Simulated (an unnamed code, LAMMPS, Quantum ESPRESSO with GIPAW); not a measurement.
# NMR parameters of a model of germanate glass, Ge8Ba3O19

Wanted: shieldings and quadrupolar couplings for each kind of site. The system is a germanate glass of 30 atoms, Ge8Ba3O19.

### Step 1. Melt and quench

A glass has no crystal structure to start from, so one is made by melting and cooling. A pair potential does this in seconds, where DFT would need days.

8 GeO2 and 3 BaO are placed at random in a cube, melted at 4000 K and cooled at 100 K/ps under a pair potential with partial charges, then annealed from 600 K and put through a short minimisation. The parameters are a working set for making starting structures, not a validated force field for this composition.

glass.data reads:

```
glass

30 atoms
3 atom types

0 7.9476 xlo xhi
0 7.9476 ylo yhi
0 7.9476 zlo zhi

Masses

1 72.630 # Ge
2 137.327 # Ba
3 15.999 # O

Atoms # charge

1 1 2.4000 7.4833 0.8041 6.6899
2 1 2.4000 6.1854 7.7477 0.1343
3 1 2.4000 5.8249 2.3659 0.0420
4 1 2.4000 2.5704 7.8664 6.3915
5 1 2.4000 2.0068 1.9773 0.9722
6 1 2.4000 6.7568 5.0417 2.3658
7 1 2.4000 0.0534 1.0380 2.5291
8 1 2.4000 4.6831 4.8544 4.3714
9 2 1.2000 4.2276 6.1888 7.8061
10 2 1.2000 2.6004 5.3806 0.6818
11 2 1.2000 2.6184 3.0365 4.9095
12 3 -1.2000 4.7074 3.4051 1.7646
13 3 -1.2000 2.5558 5.2413 6.1213
14 3 -1.2000 6.0882 6.6993 3.2761
15 3 -1.2000 5.6567 6.2130 6.0041
16 3 -1.2000 3.8341 0.4698 4.9374
17 3 -1.2000 3.8593 7.1138 1.6375
18 3 -1.2000 1.5035 2.8888 7.0502
19 3 -1.2000 7.2657 3.6111 0.5107
20 3 -1.2000 0.5308 4.8687 1.5304
21 3 -1.2000 7.9096 6.5506 1.8705
22 3 -1.2000 7.6609 3.7053 6.1199
23 3 -1.2000 3.7009 1.5009 7.2736
24 3 -1.2000 4.4086 4.2941 7.3424
[... 3 lines left out ...]
28 3 -1.2000 3.2956 5.0535 2.9037
29 3 -1.2000 0.3318 4.0277 3.2440
30 3 -1.2000 0.4191 6.5439 5.8580
```

in.glass reads:

```
units metal
atom_style charge
boundary p p p
read_data glass.data
pair_style hybrid/overlay coul/dsf 0.25 8.0 pedone 5.5
pair_coeff * * coul/dsf
pair_coeff 1 1 pedone 0 1 1 20 # Ge-Ge
pair_coeff 1 2 pedone 0 1 1 20 # Ge-Ba
pair_coeff 1 3 pedone 0.158118 2.29423 2.261313 5 # Ge-O
pair_coeff 2 2 pedone 0 1 1 20 # Ba-Ba
pair_coeff 2 3 pedone 0.065011 1.547596 3.39341 5 # Ba-O
pair_coeff 3 3 pedone 0.042395 1.379316 3.618701 22 # O-O
neigh_modify every 1 delay 0 check yes one 4000
minimize 1e-6 1e-6 300 3000
reset_timestep 0
timestep 0.001
velocity all create 4000 6177 mom yes rot yes
thermo_style custom step temp pe press vol density
thermo 5000
fix 1 all nvt temp 4000 4000 0.1
run 20000
unfix 1
timestep 0.002
thermo 1541
dump 1 all custom 3700 quench.dump id type xs ys zs
dump_modify 1 sort id
fix 2 all nvt temp 4000 300 0.1
run 18500
unfix 2
undump 1
thermo 2500
fix 3 all npt temp 600 300 0.1 iso 1.0 1.0 1.0
run 15000
unfix 3
fix 4 all box/relax iso 0.0
minimize 1e-10 1e-8 2000 20000
write_dump all custom final.dump id type xs ys zs modify sort id
```

Run with:

```sh
> lmp -in in.glass -log none -nocite
```

Numbers of over 12 decimals in the logs are rounded to 6 here.

Log:

```text
LAMMPS
  orthogonal box = (0 0 0) to (7.9476 7.9476 7.9476)
  30 atoms
   Step          Temp          E_pair         E_mol          TotEng         Press
         0   0             -204.21263      0             -204.21263      263768.21
        91   0             -433.99758      0             -433.99758     -11248.23
Minimization stats:
  Stopping criterion = linesearch alpha is zero
  Energy initial, next-to-last, final =
     -204.212625595151  -433.997582458945  -433.997582458945
   Step          Temp          PotEng         Press          Volume        Density
         0   4000          -433.99758      20654.932      502.00495      4.2902411
      5000   3293.4381     -419.82313      14488.411      502.00495      4.2902411
     10000   2813.9189     -421.62858      18019.804      502.00495      4.2902411
     15000   3949.6338     -418.29501      64789.466      502.00495      4.2902411
     20000   3604.3952     -418.83579      60704.634      502.00495      4.2902411
   Step          Temp          PotEng         Press          Volume        Density
     20000   3604.3952     -418.83579      60704.634      502.00495      4.2902411
     20033   3386.5969     -418.05988     -11085.712      502.00495      4.2902411
     21574   4186.7751     -417.81191     -45200.486      502.00495      4.2902411
     23115   3375.5189     -422.12659      16786.344      502.00495      4.2902411
     24656   3283.097      -424.26018      59539.125      502.00495      4.2902411
     26197   2884.3415     -422.68467      3546.4369      502.00495      4.2902411
     27738   1930.4229     -425.78179      45512.161      502.00495      4.2902411
     29279   2727.2616     -425.68821      20867.589      502.00495      4.2902411
     30820   1312.4692     -430.49936     -18676.904      502.00495      4.2902411
     32361   1592.0454     -431.3247      -26701.757      502.00495      4.2902411
     33902   1452.704      -431.27679      4735.0799      502.00495      4.2902411
     35443   916.98155     -432.31432     -38919.778      502.00495      4.2902411
     36984   516.49978     -434.12622     -31995.34       502.00495      4.2902411
     38500   314.74668     -435.18908     -19168.267      502.00495      4.2902411
   Step          Temp          PotEng         Press          Volume        Density
     38500   314.74668     -435.18908     -19168.267      502.00495      4.2902411
     40000   515.37319     -434.7907      -3997.7351      494.22358      4.3577895
     42500   528.65799     -435.19789      5397.0449      470.29956      4.5794691
     45000   484.97547     -434.33754      70.760716      492.23162      4.3754245
     47500   460.12451     -435.18677     -17072.75       485.74197      4.4338815
     50000   346.08333     -435.83371      13370.89       461.18483      4.6699765
     52500   405.08589     -435.48294      18623.755      463.33088      4.6483461
     53500   294.74545     -435.85266      847.65921      462.5585       4.6561079
WARNING: Energy due to 1 extra global DOFs will be included in minimizer energies
   Step          Temp          PotEng         Press          Volume        Density
     53500   294.74545     -435.85266      847.65921      462.5585       4.6561079
     53681   294.74545     -436.63894      2880.6649      459.85096      4.6835225
Minimization stats:
  Stopping criterion = linesearch alpha is zero
  Energy initial, next-to-last, final =
     -435.852655037205  -436.638943665147  -436.638943665147
```

### Step 2. DFT relaxation

NMR parameters follow bond lengths and angles closely, so the start is relaxed by DFT first. Cell and atoms are free.

This step: DFT, PBE, plane waves, PAW, scalar-relativistic, relaxation; PAW set soft_1 (unnamed code).

input.yaml reads:

```yaml
crystal:
  lattice:
    - [7.7186088386, 0.0, 0.0]
    - [0.0, 7.7186088386, 0.0]
    - [0.0, 0.0, 7.7186088386]
  atoms:
    - { symbol: Ge, position: [0.515449, 0.245304, 0.469505] }
    - { symbol: Ge, position: [0.231956, 0.184051, 0.094284] }
    - { symbol: Ge, position: [0.872591, 0.720912, 0.534668] }
    - { symbol: Ge, position: [0.714958, 0.413283, 0.813195] }
    - { symbol: Ge, position: [0.539979, 0.890096, 0.29651] }
    - { symbol: Ge, position: [0.417293, 0.560623, 0.054267] }
    - { symbol: Ge, position: [0.996837, 0.096716, 0.749404] }
    - { symbol: Ge, position: [0.945284, 0.300988, 0.387832] }
    - { symbol: Ba, position: [0.023331, 0.773906, 0.101403] }
    - { symbol: Ba, position: [0.314886, 0.637998, 0.559236] }
    - { symbol: Ba, position: [0.561034, 0.977627, 0.844787] }
    - { symbol: O, position: [0.36142, 0.694949, 0.885108] }
    - { symbol: O, position: [0.882261, 0.912199, 0.707142] }
    - { symbol: O, position: [0.840005, 0.233595, 0.841337] }
    - { symbol: O, position: [0.053181, 0.822156, 0.448032] }
    - { symbol: O, position: [0.046117, 0.224762, 0.575102] }
    - { symbol: O, position: [0.933284, 0.522659, 0.390636] }
    - { symbol: O, position: [0.399047, 0.0536, 0.157113] }
    - { symbol: O, position: [0.664092, 0.76015, 0.458573] }
    - { symbol: O, position: [0.280664, 0.387317, 0.017968] }
    - { symbol: O, position: [0.620374, 0.483428, 0.999064] }
    - { symbol: O, position: [0.417295, 0.709778, 0.219712] }
    - { symbol: O, position: [0.470518, 0.027802, 0.478741] }
    - { symbol: O, position: [0.37935, 0.364343, 0.352306] }
    - { symbol: O, position: [0.730004, 0.245344, 0.408194] }
    - { symbol: O, position: [0.054258, 0.208425, 0.221722] }
    - { symbol: O, position: [0.712761, 0.912461, 0.158386] }
    - { symbol: O, position: [0.153001, 0.073144, 0.906388] }
    - { symbol: O, position: [0.546271, 0.336851, 0.67781] }
    - { symbol: O, position: [0.831283, 0.571289, 0.712197] }
  symmetry: { detect: false }
kpoints:
  mp_grid: { grid: [2, 2, 2] }
scf:
  occupations: { method: fermi_dirac, width: 0.05 }
hamiltonian:
  xc: pbe
  pseudopotentials: { kind: paw, paw: { folder: soft_1 } }
output:
  forces: true
  stress: true
relax:
  f_tol: 0.04
  max_steps: 100
  escape_saddle: false
  cell: { stress_tol: 0.4, fix: [] }
```

Run with:

```sh
> dft run input.yaml --threads 4 --pin off --max-ram 14336MiB --backend cpu --events-out ev --progress --plain --runs-dir out
```

Log:

```text
Engine: dft, aarch64-unknown-linux-gnu
Pseudopotentials: kind: paw
Pseudopotential: Ge, paw, valence charge 14, recommended cutoff 420 eV (normal), soft_1/Ge.paw
Pseudopotential: Ba, paw, valence charge 10, recommended cutoff 420 eV (normal), soft_1/Ba.paw
Pseudopotential: O, paw, valence charge 6, recommended cutoff 420 eV (normal), soft_1/O.paw
Functional definition: PBE
  parameter kappa = 0.804
  parameter beta = 0.066725
  exchange = pbe_x(kappa = kappa, mu = beta*pi^2/3)
  correlation = pbe_c(beta = beta)
Crystal: 30 atoms, lattice volume = 459.851 Å³
Basis set: ecut = 420 eV, 9045 PW (Γ), exchange–correlation on 108×108×108 points (8 copies of the dense FFT grid, shifted against one another)
Bands: 158, of which v1, the nominal top of the filled ones, is band 128 counted from 1 (127 counted from 0)
Symmetry: 1 space group operations
k-points: 8
Non-local potential: Ge, projectors of the file, l = 0: 2, l = 1: 2, l = 2: 3, l = 3: 1
Non-local potential: Ba, projectors of the file, l = 0: 3, l = 1: 2, l = 2: 2, l = 3: 2
Non-local potential: O, projectors of the file, l = 0: 2, l = 1: 2, l = 2: 1
PAW form: soft (Blöchl's): semilocal exchange-correlation on the pseudo side does not see the compensation charge
PAW one-centre angular grid: Ge, 590 points (default); XC on 64 Gauss nodes
PAW one-centre angular grid: Ba, 194 points (default); XC on 64 Gauss nodes
PAW one-centre angular grid: O, 110 points (default); XC on 64 Gauss nodes
Initial density: superposition of atomic densities (chi_scale 0.1, normalization cell, long waves kept (reshape's long-wave potential 0.30 eV rms))
Initial wavefunctions: pseudopotential atomic-orbital guess
Functional: x = pbe(κ = 0.804, μ = 0.219515), c = pbe(β = 0.066725)
SCF iter   1: F=—  HF=-63005.801618 eV  |F-HF|=—  |Δ(HF+E_count)|=         —  Δρ=7.89e-2  dr2=3.09e1  ethr=3.10e-3  ⟨swp⟩=9.8  Hψ=6869  notcnv=0  defer=87
preconditioner: auto → Resta (q_TF=auto, 2.475 Å⁻¹)  ε∞=3.3  [insulator: Δε(μ)=2.324 eV  Ē_g=17.966 eV  σ=0.050 eV  W_gap=1.00  n_scr=122 (ndim 8)  ℏωp=27.4 eV  f_vac=0.046  D(μ)=0.00/eV (n_scr^D=0)  ε∞_Penn≈3.3]
SCF iter   2: F=—  HF=-62998.317233 eV  |F-HF|=—  |Δ(HF+E_count)|=    7.48e0  Δρ=3.96e-2  dr2=8.31e0  ethr=3.10e-3  ⟨swp⟩=3.0  Hψ=2188  notcnv=0  defer=179
SCF iter   3: F=—  HF=-62996.168084 eV  |F-HF|=—  |Δ(HF+E_count)|=    2.15e0  Δρ=1.88e-2  dr2=2.03e0  ethr=3.10e-3  ⟨swp⟩=3.8  Hψ=3091  notcnv=0  defer=195
SCF iter   4: F=—  HF=-62995.733367 eV  |F-HF|=—  |Δ(HF+E_count)|=   4.35e-1  Δρ=5.97e-3  dr2=1.60e-1  ethr=7.94e-4  ⟨swp⟩=4.2  Hψ=1755  notcnv=0  defer=195
SCF iter   5: F=—  HF=-62995.751635 eV  |F-HF|=—  |Δ(HF+E_count)|=   1.83e-2  Δρ=3.56e-3  dr2=5.22e-2  ethr=6.27e-5  ⟨swp⟩=3.0  Hψ=2141  notcnv=0  defer=192
SCF iter   6: F=—  HF=-62995.757921 eV  |F-HF|=—  |Δ(HF+E_count)|=   6.29e-3  Δρ=9.22e-4  dr2=4.10e-3  ethr=2.04e-5  ⟨swp⟩=2.0  Hψ=1696  notcnv=0  defer=192
SCF iter   7: F=—  HF=-62995.759474 eV  |F-HF|=—  |Δ(HF+E_count)|=   1.55e-3  Δρ=4.52e-4  dr2=9.38e-4  ethr=1.60e-6  ⟨swp⟩=2.0  Hψ=2072  notcnv=0  defer=192
SCF iter   8: F=—  HF=-62995.760308 eV  |F-HF|=—  |Δ(HF+E_count)|=   8.34e-4  Δρ=2.02e-4  dr2=1.76e-4  ethr=3.66e-7  ⟨swp⟩=2.0  Hψ=1666  notcnv=0  defer=192
SCF iter   9: F=—  HF=-62995.760389 eV  |F-HF|=—  |Δ(HF+E_count)|=   8.09e-5  Δρ=6.46e-5  dr2=2.22e-5  ethr=6.89e-8  ⟨swp⟩=2.0  Hψ=2072  notcnv=0  defer=192
SCF iter  10: F=—  HF=-62995.760962 eV  |F-HF|=—  |Δ(HF+E_count)|=   5.73e-4  Δρ=2.69e-5  dr2=3.86e-6  ethr=8.66e-9  ⟨swp⟩=2.0  Hψ=1782  notcnv=0  defer=192
SCF iter  11: F=—  HF=-62995.760968 eV  |F-HF|=—  |Δ(HF+E_count)|=   6.23e-6  Δρ=2.56e-5  dr2=2.44e-6  ethr=1.51e-9  ⟨swp⟩=2.0  Hψ=2065  notcnv=0  defer=192
SCF iter  12: F=—  HF=-62995.760968 eV  |F-HF|=—  |Δ(HF+E_count)|=   3.06e-7  Δρ=4.67e-6  dr2=1.02e-7  ethr=9.53e-10  ⟨swp⟩=2.0  Hψ=2048  notcnv=0  defer=192
[...]
SCF converged after 4 iterations
Free energy (F): -63000.575786 eV
Harris-Foulkes:  -63000.575786 eV  (|F-HF|=1.58e-8)
Internal energy: -63000.575786 eV  (E = F + TS)
E sigma→0 (E₀):  -63000.575786 eV
Fermi energy:    6.512478 eV
--- Per-component energies (eV) ---
  E_band       = -1879.353151
  E_kinetic    = 4418.013509
  E_local      = -31659.690467  (includes V_loc(G=0)·N_el)
  E_nonlocal   = 3078.047799
  E_hartree    = 14149.760174
  E_xc         = -2513.339219
  E_vxc        = -2624.022582  (∫ρ·V_xc dr)
  E_paw        = -34849.903767  (= ΣΔE_a)
  E_vpaw       = -3391.233776  (= ΣTr[D̂ρ^β])
  E_aug_tail   = 0.014578  (compensation charges beyond the density's cutoff)
  E_ewald      = -15623.478395
  E_smearing   = -0.000000  (= −TS)
  E_closure    = -0.000000  (closes the sum)
  Σ components = -63000.575786   (vs F -63000.575786, Δ=0.00e0)
--- Forces (eV/Å), atoms counted from 1 ---
  atom   1  Ge    -0.00194347     0.00318660    -0.00837016
  atom   2  Ge     0.00168440     0.00194495    -0.01240830
  atom   3  Ge     0.00487766     0.01088567    -0.01265649
  atom   4  Ge     0.00927978     0.01837766     0.00449913
  atom   5  Ge     0.00275814     0.01880583    -0.00813493
  atom   6  Ge    -0.00935680     0.00079427    -0.01645860
  atom   7  Ge     0.00246350    -0.00777638    -0.01060500
  atom   8  Ge     0.00445475    -0.00703133    -0.00124624
  atom   9  Ba     0.00259224     0.00110437     0.00764585
  atom  10  Ba     0.01098887    -0.00801567    -0.01407885
  atom  11  Ba    -0.00927682    -0.00051395     0.02053439
  atom  12  O     -0.00341828    -0.00970857     0.00720327
  atom  13  O      0.00824911     0.01105918    -0.00081488
  atom  14  O     -0.00623274     0.00516286    -0.00400493
[...]
atom  26  O     -0.00441088    -0.00747021    -0.00086752
  atom  27  O     -0.00154097    -0.00275898     0.00173253
  atom  28  O      0.00864432     0.00336054     0.01305265
  atom  29  O     -0.00301370    -0.01471273    -0.01787927
  atom  30  O     -0.00532892    -0.00141574     0.00206782
  max |Σ_I F_I| component: 1.72e-5 eV/Å
--- Stress (GPa, compression-positive) ---
        0.035209      -0.027682       0.000730
       -0.027683      -0.017886      -0.019683
        0.000729      -0.019683      -0.036799
  P = ⅓ Tr σ = -0.0065 GPa (-0.065 kbar)
--- Relaxed structure (25 steps of the walk, 22 accepted, 2 SCFs on fresh bases) ---
  F+E_penalty+E_count = -63000.57578633 eV   max|allowed force component| = 2.053e-2 eV/Å   (the final SCF, on the basis selected at the relaxed cell)
  cell:  # Å, volume = 470.5489 Å³
    - [7.888845, -0.326376, -0.285626]
    - [-0.326376, 8.074095, -0.165343]
    - [-0.285626, -0.165343, 7.414111]
  atoms:
    - { symbol: Ge, position: [0.518814, 0.208124, 0.383584] }
    - { symbol: Ge, position: [0.242668, 0.230382, 0.118025] }
    - { symbol: Ge, position: [0.873139, 0.762938, 0.615481] }
    - { symbol: Ge, position: [0.719721, 0.425874, 0.796156] }
    - { symbol: Ge, position: [0.576950, 0.837632, 0.332393] }
    - { symbol: Ge, position: [0.423855, 0.588020, 0.028172] }
    - { symbol: Ge, position: [0.981215, 0.141649, 0.770666] }
    - { symbol: Ge, position: [0.936723, 0.288186, 0.337881] }
    - { symbol: Ba, position: [0.00791296, 0.771822, 0.143837] }
    - { symbol: Ba, position: [0.250479, 0.548805, 0.572874] }
    - { symbol: Ba, position: [0.534964, 1.009624, 0.859788] }
    - { symbol: O, position: [0.370305, 0.724945, 0.864500] }
    - { symbol: O, position: [0.857492, 0.942569, 0.768149] }
    - { symbol: O, position: [0.835930, 0.261660, 0.886310] }
    - { symbol: O, position: [0.049650, 0.803670, 0.499249] }
    - { symbol: O, position: [0.013480, 0.246340, 0.569836] }
    - { symbol: O, position: [1.003657, 0.492126, 0.310472] }
    - { symbol: O, position: [0.415352, 0.100264, 0.154320] }
    - { symbol: O, position: [0.663554, 0.716255, 0.511412] }
    - { symbol: O, position: [0.257199, 0.423668, -0.00082937] }
    - { symbol: O, position: [0.622437, 0.499549, 0.992117] }
    - { symbol: O, position: [0.399038, 0.691172, 0.248309] }
    - { symbol: O, position: [0.514530, 0.00363866, 0.480357] }
    - { symbol: O, position: [0.345588, 0.334302, 0.345267] }
    - { symbol: O, position: [0.717291, 0.242400, 0.290898] }
    - { symbol: O, position: [0.044352, 0.147074, 0.202474] }
    - { symbol: O, position: [0.705450, 0.869782, 0.158229] }
    - { symbol: O, position: [0.176924, 0.112552, 0.887447] }
    - { symbol: O, position: [0.565345, 0.331727, 0.630360] }
    - { symbol: O, position: [0.884767, 0.589004, 0.762889] }
```

The job ended after 4 min (4 threads of Arm Neoverse V2, shared host; peak memory 1.9 GiB).

Relaxation path (22 of 27):

| step | energy less that of the first step (eV) | largest force component (eV/Å) | pressure (GPa) | volume (Å³) |
| --- | --- | --- | --- | --- |
| 1 | 0.0000 | 2.4115 | 7.86 | 459.85 |
| 2 | -2.0204 | 1.6315 | 4.57 | 463.82 |
| 3 | -3.2353 | 0.9707 | -0.18 | 466.82 |
| 5 | -3.9697 | 1.0034 | 0.19 | 460.49 |
| 6 | -4.1189 | 0.6672 | -0.26 | 465.95 |
| 7 | -4.2950 | 0.2837 | 0.02 | 464.11 |
| 8 | -4.4087 | 0.3417 | 0.14 | 463.05 |
| 10 | -4.4820 | 0.4216 | -0.12 | 465.55 |
| 11 | -4.5209 | 0.2813 | -0.05 | 465.73 |
| 12 | -4.5954 | 0.3727 | 0.12 | 467.99 |
| 13 | -4.6427 | 0.2871 | 0.05 | 467.97 |
| 15 | -4.6872 | 0.0886 | -0.07 | 468.81 |
| 16 | -4.6949 | 0.0673 | 0.04 | 468.84 |
| 17 | -4.6987 | 0.1162 | 0.03 | 468.99 |
| 18 | -4.7018 | 0.1504 | 0.05 | 468.67 |
| 20 | -4.7094 | 0.0492 | -0.03 | 468.87 |
| 21 | -4.7095 | 0.0605 | -0.03 | 468.73 |
| 22 | -4.7104 | 0.0160 | -0.01 | 468.73 |
| 23* | -4.8037 | 0.0154 | 0.21 | 468.73 |
| 25 | -4.8090 | 0.0497 | -0.03 | 471.05 |
| 26 | -4.8109 | 0.0204 | -0.01 | 470.55 |
| 27* | -4.8148 | 0.0205 | -0.01 | 470.55 |

Relaxation steps marked * repeat the geometry before them on a plane-wave basis chosen anew for their cell, so energy and pressure can jump there. Other such steps can lie between the rows shown. Relaxation steps 14, 21, 24 were tried and not accepted.

| cell as run | before | after | change |
| --- | --- | --- | --- |
| a (Å) | 7.719 | 7.901 | +2.4 % |
| b (Å) | 7.719 | 8.082 | +4.7 % |
| c (Å) | 7.719 | 7.421 | -3.8 % |
| α (°) | 90.00 | 92.36 | +2.6 % |
| β (°) | 90.00 | 94.22 | +4.7 % |
| γ (°) | 90.00 | 94.64 | +5.2 % |
| volume (Å³/atom) | 15.33 | 15.68 | +2.3 % |

The atoms that moved most (Å, as changes of fractional coordinates times the final cell):

| atom | dx | dy | dz | length |
| --- | --- | --- | --- | --- |
| O17 | 0.588 | -0.256 | -0.609 | 0.885 |
| O25 | -0.066 | 0.000 | -0.866 | 0.868 |
| Ba10 | -0.483 | -0.701 | 0.134 | 0.862 |
| Ge1 | 0.063 | -0.287 | -0.632 | 0.697 |
| Ge3 | -0.032 | 0.326 | 0.592 | 0.677 |
| Ge5 | 0.299 | -0.442 | 0.264 | 0.595 |
| O13 | -0.223 | 0.243 | 0.454 | 0.561 |
| O30 | 0.402 | 0.117 | 0.358 | 0.550 |

Final coordinates:

```cif
data_structure
_symmetry_space_group_name_H-M 'P 1'
_symmetry_Int_Tables_number 1
_cell_length_a 7.9008
_cell_length_b 8.0824
_cell_length_c 7.4215
_cell_angle_alpha 92.358
_cell_angle_beta 94.222
_cell_angle_gamma 94.637
_cell_volume 470.55
loop_
_atom_site_label
_atom_site_type_symbol
_atom_site_fract_x
_atom_site_fract_y
_atom_site_fract_z
_atom_site_occupancy
Ge1 Ge 0.51881 0.20812 0.38358 1
Ge2 Ge 0.24267 0.23038 0.11802 1
Ge3 Ge 0.87314 0.76294 0.61548 1
Ge4 Ge 0.71972 0.42587 0.79616 1
Ge5 Ge 0.57695 0.83763 0.33239 1
Ge6 Ge 0.42385 0.58802 0.02817 1
Ge7 Ge 0.98122 0.14165 0.77067 1
Ge8 Ge 0.93672 0.28819 0.33788 1
Ba9 Ba 0.00791 0.77182 0.14384 1
Ba10 Ba 0.25048 0.54881 0.57287 1
Ba11 Ba 0.53496 0.00962 0.85979 1
O12 O 0.37031 0.72495 0.86450 1
O13 O 0.85749 0.94257 0.76815 1
O14 O 0.83593 0.26166 0.88631 1
O15 O 0.04965 0.80367 0.49925 1
O16 O 0.01348 0.24634 0.56984 1
O17 O 0.00366 0.49213 0.31047 1
O18 O 0.41535 0.10026 0.15432 1
O19 O 0.66355 0.71626 0.51141 1
O20 O 0.25720 0.42367 0.99917 1
O21 O 0.62244 0.49955 0.99212 1
O22 O 0.39904 0.69117 0.24831 1
O23 O 0.51453 0.00364 0.48036 1
O24 O 0.34559 0.33430 0.34527 1
O25 O 0.71729 0.24240 0.29090 1
O26 O 0.04435 0.14707 0.20247 1
O27 O 0.70545 0.86978 0.15823 1
O28 O 0.17692 0.11255 0.88745 1
O29 O 0.56535 0.33173 0.63036 1
O30 O 0.88477 0.58900 0.76289 1
```

(Continued in part 2 of 3.)

[Banner, clock, file and message-heading lines were taken out of the pw.x and gipaw.x logs.]

[Logs are printed without paths, hosts, clocks, repeated set-up lines and the standing remarks that a program may print on its own settings, such as how far it seeks lower states.]

[Hosts, paths, dates, database ids (printed as entryN), source tags and the programs' standing remarks are cut or masked in the printed files.]

[Where a shifted k mesh is named, it is that of the shielding runs; field gradients and relaxations by the unnamed code can have run on the unshifted mesh.]

[This study's Quantum ESPRESSO runs used a patched development version (8.0dev).]
